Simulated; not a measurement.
# H2O on Nb(110), hollow start, 2x2 cell: work function, bands and core levels, part 6 of 6

Wanted: core-level shifts and unfolded surface bands for H2O on Nb(110), hollow start, 2x2 cell.

DFT, PBE, plane-wave PAW, default files, scalar-relativistic.

So far, work function, upper face (eV): step 2 (the clean face) 4.48; step 3 (relaxation) 3.43; step 4 (layer-resolved bands, DOS and potential) 3.42; step 6 (before relaxation) 3.67.

## (7) Other settings

This step: DFT, PBE, plane-wave PAW, default files, scalar-relativistic; changed: basis.ecutwfc = "22.0 Ry".

Other settings are tried.

File input.yaml:

```yaml
crystal:
  lattice:
    - [6.62, 0.0, 0.0]
    - [3.31, 4.6810468915, 0.0]
    - [0.0, 0.0, 23.7215703372]
  atoms:
    - { symbol: H, position: [0.0389270325, 0.6474116922, 0.7217326499] }
    - { symbol: H, position: [-0.1908299535, 0.634342023, 0.7211219062] }
    - { symbol: O, position: [-0.0117491372, 0.5196214624, 0.7143918494] }
    - { symbol: Nb, position: [9.71824e-05, 0.0004528462, 0.6066145922] }
    - { symbol: Nb, position: [0.4991633636, 0.0006052894, 0.6066316084] }
    - { symbol: Nb, position: [0.0012644689, 0.4974057842, 0.6147209763] }
    - { symbol: Nb, position: [0.4985009882, 0.5026316474, 0.607190178] }
    - { symbol: Nb, position: [0.7487569721, 0.5003148754, 0.5139775822] }
    - { symbol: Nb, position: [0.250955559, 0.5002817148, 0.5139389449] }
    - { symbol: Nb, position: [0.7519166081, -0.0039191322, 0.513445162] }
    - { symbol: Nb, position: [0.2481211817, 0.0037129034, 0.5132610738] }
    - { symbol: Nb, position: [0.0, 0.0, 0.414834402] }
    - { symbol: Nb, position: [0.5, 0.0, 0.414834402] }
    - { symbol: Nb, position: [0.0, 0.5, 0.414834402] }
    - { symbol: Nb, position: [0.5, 0.5, 0.414834402] }
    - { symbol: Nb, position: [0.75, 0.5, 0.316167939] }
    - { symbol: Nb, position: [0.25, 0.5, 0.316167939] }
    - { symbol: Nb, position: [0.75, 0.0, 0.316167939] }
    - { symbol: Nb, position: [0.25, 0.0, 0.316167939] }
kpoints:
  mp_grid: { grid: [8, 8, 1] }
scf:
  occupations: { method: fermi_dirac, width: 0.05 }
  n_extra_bands: 21
hamiltonian:
  xc: pbe
  pseudopotentials: { kind: paw }
output:
  forces: true
  write_potential: true
  volumetric_format: []
  dos:
    projected:
      site_lists:
        adsorbate: [0, 1, 2]
        layer_1: [3, 4, 5, 6]
        layer_2: [7, 8, 9, 10]
        layer_3: [11, 12, 13, 14]
        other_layers: [15, 16, 17, 18]
    de: 0.05
    e_range: [-30, 12]
    method: { smearing: { sigma: 0.15, scheme: gaussian } }
efield:
  axis: 3
  dipole_correction: true
basis:
  ecutwfc: "22.0 Ry"
```

Launch:

```console
$ dft run input.yaml --threads 8 --pin off --max-ram 20480MiB --backend cpu --events-out ev --progress --plain --runs-dir out
```

Numbers of over 12 decimals in the logs are rounded to 6 here.

What it wrote:

```text
Warning: basis.ecutwfc = 299.325248705868 eV is below the records' recommended 420 eV, and the density's cutoff is lower with it unless basis.ecutrho_ratio is high enough to keep the records' density cutoff: compare with a run at a higher cutoff
[...]
Crystal: 19 atoms, lattice volume = 735.097 Å³
Basis set: ecut = 299.325248705868 eV, 8651 PW (Γ), exchange–correlation on 80×72×270 points (8 copies of the dense FFT grid, shifted against one another)
Bands: 129, of which v1, the nominal top of the filled ones, is band 108 counted from 1 (107 counted from 0)
Symmetry: 1 space group operations
[...]
k-points: 34 of 64 (time reversal used)
[...]
SCF iter   1: F=—  HF=-73427.436124 eV  |F-HF|=—  |Δ(HF+E_count)|=         —  Δρ=9.15e-3  dr2=1.10e1  ethr=1.77e-3  p=0.270 e·Å  D=6.64e-2 V/Å  ΔV_dip=-1.57 eV  dr2_dipole=3.04e0  V_vac-E_F(+/−)=3.36/4.93 eV  ⟨swp⟩=8.2  Hψ=18203  notcnv=0  defer=49
[...]
SCF iter   9: F=-73427.133813 eV  HF=-73427.133813 eV  |F-HF|=2.87e-9  |Δ(HF+E_count)|=   1.27e-9  Δρ=9.97e-7  dr2=1.26e-8  ethr=4.63e-11  p=0.190 e·Å  D=4.67e-2 V/Å  ΔV_dip=-1.11 eV  dr2_dipole=2.03e-11  V_vac-E_F(+/−)=3.43/4.54 eV  ⟨swp⟩=10.6  Hψ=30439  notcnv=0
[...]
SCF 1 converged in 9 iterations: F = -73427.133813 eV  dr2 = 1.26e-8
[...]
SCF converged after 9 iterations
Free energy (F): -73427.133813 eV
[...]
Internal energy: -73426.955531 eV  (E = F + TS)
E sigma→0 (E₀):  -73427.044672 eV
Entropy (-TS):   -0.178281 eV (-9.383 meV/atom)
Fermi energy:    4.937730 eV
Dipole field:    D = 0.046712 V/Å  (p = 0.189763 e·Å, saw-weighted, corrected)
Work function:   Φ+ = 3.4292 eV   Φ− = 4.5370 eV
[...]
--- Forces (eV/Å), atoms counted from 1 ---
  atom   1  H     -0.03891200    -0.03812023    -0.01336882
  atom   2  H      0.02385754    -0.02427334    -0.00966920
  atom   3  O      0.01299983     0.06188474     0.04068547
  atom   4  Nb    -0.00069018     0.00442833    -0.00419983
  atom   5  Nb     0.00035681     0.00168770    -0.00177147
  atom   6  Nb     0.00319262    -0.00583359    -0.03821174
  atom   7  Nb     0.00121767    -0.01046696    -0.08059514
  atom   8  Nb    -0.00079868    -0.00681209     0.03386685
  atom   9  Nb    -0.00330070    -0.00658575     0.03610068
  atom  10  Nb     0.00100260     0.01015897     0.03125791
  atom  11  Nb     0.00058139     0.00509961     0.02481718
  atom  12  Nb    -0.01022718     0.00390502    -0.42066027
  atom  13  Nb     0.00921995     0.00351557    -0.42076843
  atom  14  Nb     0.00014661    -0.00105515    -0.39577635
  atom  15  Nb     0.00185854     0.00326980    -0.52908894
  atom  16  Nb    -0.02794371     0.00119771     0.46084340
  atom  17  Nb     0.02697133     0.00106987     0.46048312
  atom  18  Nb     0.00005303    -0.04251833     0.41934662
  atom  19  Nb     0.00041435     0.03945978     0.40666928
  max |Σ_I F_I| component: 3.97e-5 eV/Å
--- Band table (eV; the first three rows and the last of 34) ---
  k-point 0: bands = [... 104 lower, 5.1110, 5.1314, 5.1395, 5.2357, 5.5019, 5.5313, 6.4382, 6.4774, ... 17 higher]
  k-point 1: bands = [... 104 lower, 5.1121, 5.1173, 5.1828, 5.2110, 5.3784, 5.4494, 6.0200, 6.0514, ... 17 higher]
  k-point 2: bands = [... 104 lower, 4.9833, 5.0043, 5.0068, 5.0754, 5.2893, 5.3016, 5.3971, 5.4837, ... 17 higher]
  k-point 33: bands = [... 104 lower, 4.5316, 4.5721, 4.6063, 4.6421, 4.6923, 4.7035, 5.0388, 5.1520, ... 17 higher]
```

Run time: 22 s. Hardware: 8 threads of Intel Xeon 6975P-C (Granite Rapids), shared host; peak memory 3.1 GiB; 2.8 min of CPU time.

Residual by cycle:

cycle, log10 residual and a bar from the least value:
```
        1        1.0 ##############################
        2       -0.9 #######################
        3       -1.3 ######################
        4       -2.1 ###################
        5       -3.7 ##############
        6       -4.7 ###########
        7       -6.0 ######
        8       -6.6 ####
        9       -7.9
```

The run finished with changed settings (basis.ecutwfc = "22.0 Ry"); it serves as a test.

Side by side:

```csv
quantity,this run,sound run,difference
free energy (eV),-73427.13,-73428.21,1.08
energy at zero smearing (eV),-73427.04,-73428.12,1.08
smearing term TS (eV),0.17828,0.17845,-1.6e-4
Fermi energy (eV),4.9377,4.9387,-9.4e-4
gap by band count (eV),-0.64225,-0.64088,-0.00138
DOS at the Fermi level (states/eV/cell),22.029,22.047,-0.0182
"work function, upper face (eV)",3.4291,3.421,0.00810
"work function, lower face (eV)",4.5368,4.5366,2.0e-4
```

## (8) What came out

* work function: 3.42 eV (other face 4.54 eV)
* change from the clean face: -1.06 eV
* Nb 4d centre of the filled part above −10 eV, from the plotted curve, layer 1: -1.52 eV
* Nb 4d centre of the filled part above −10 eV, from the plotted curve, layer 3: -1.69 eV
* Nb core shifts among the listed atoms, from the last listed one: +0.00 to +0.11 eV

The Fermi level of H2O on Nb(110), hollow start, 2x2 cell lies 3.42 eV (other face 4.54 eV) below the vacuum, a change of -1.06 eV from the clean face. Only the strongest levels a point were stored, too few to count surface states. The group slid 1.8 Å sideways from its starting site. After relaxation O3 stands 2.51 Å above the top layer, bonded to 1 Nb atom at 2.37 Å. The bare lower face differs from the lower face of the clean 1×1 slab by 0.00 eV, a measure of the error from mesh and slab. Core shifts: Nb +0.00 to +0.11 eV. At 21.2 eV the valence spectrum has its highest listed peaks within 10.8 eV at 1.3 eV (Nb 4d) and 2.5 eV (Nb 4d). At 1486.7 eV the valence spectrum has its highest listed peaks within 13 eV at 1.3 eV (Nb 4d) and 2.5 eV (Nb 4d). The shell named is the one with most of the intensity, cross sections included, not always the one with most states there. In the main run, from 1486.7 eV towards hard X-rays the Nb 5s share grows by 14 points, as its cross section falls more slowly with photon energy than those of the shells it gains on. With the starting positions, the work function moves from 3.42 to 3.67 eV. The run has no spin polarisation and ends without a clear gap; magnetic or distorted states weren't searched for. The window's lower edge cuts through the Nb 4p line, so its counts, centres and shares of the area are artefacts of the cut. The slab's own atoms span 7.1 Å, so bulk bands appear as a few quantum-well levels, and states of the two faces can mix. The program warns of density or levels in the vacuum in some of these runs, so vacuum levels and energy differences can be a little off.

[Logs are printed without paths, hosts, clocks, repeated set-up lines and the standing remarks that a program may print on its own settings, such as how far it seeks lower states.]

[Hosts, paths, dates, database ids (printed as entryN), source tags and the programs' standing remarks are cut or masked in the printed files.]

[Maps of the electrostatic potential energy from the program leave out the sawtooth potential of an applied field or a dipole correction, so their vacuum need not be flat; work functions include it.]
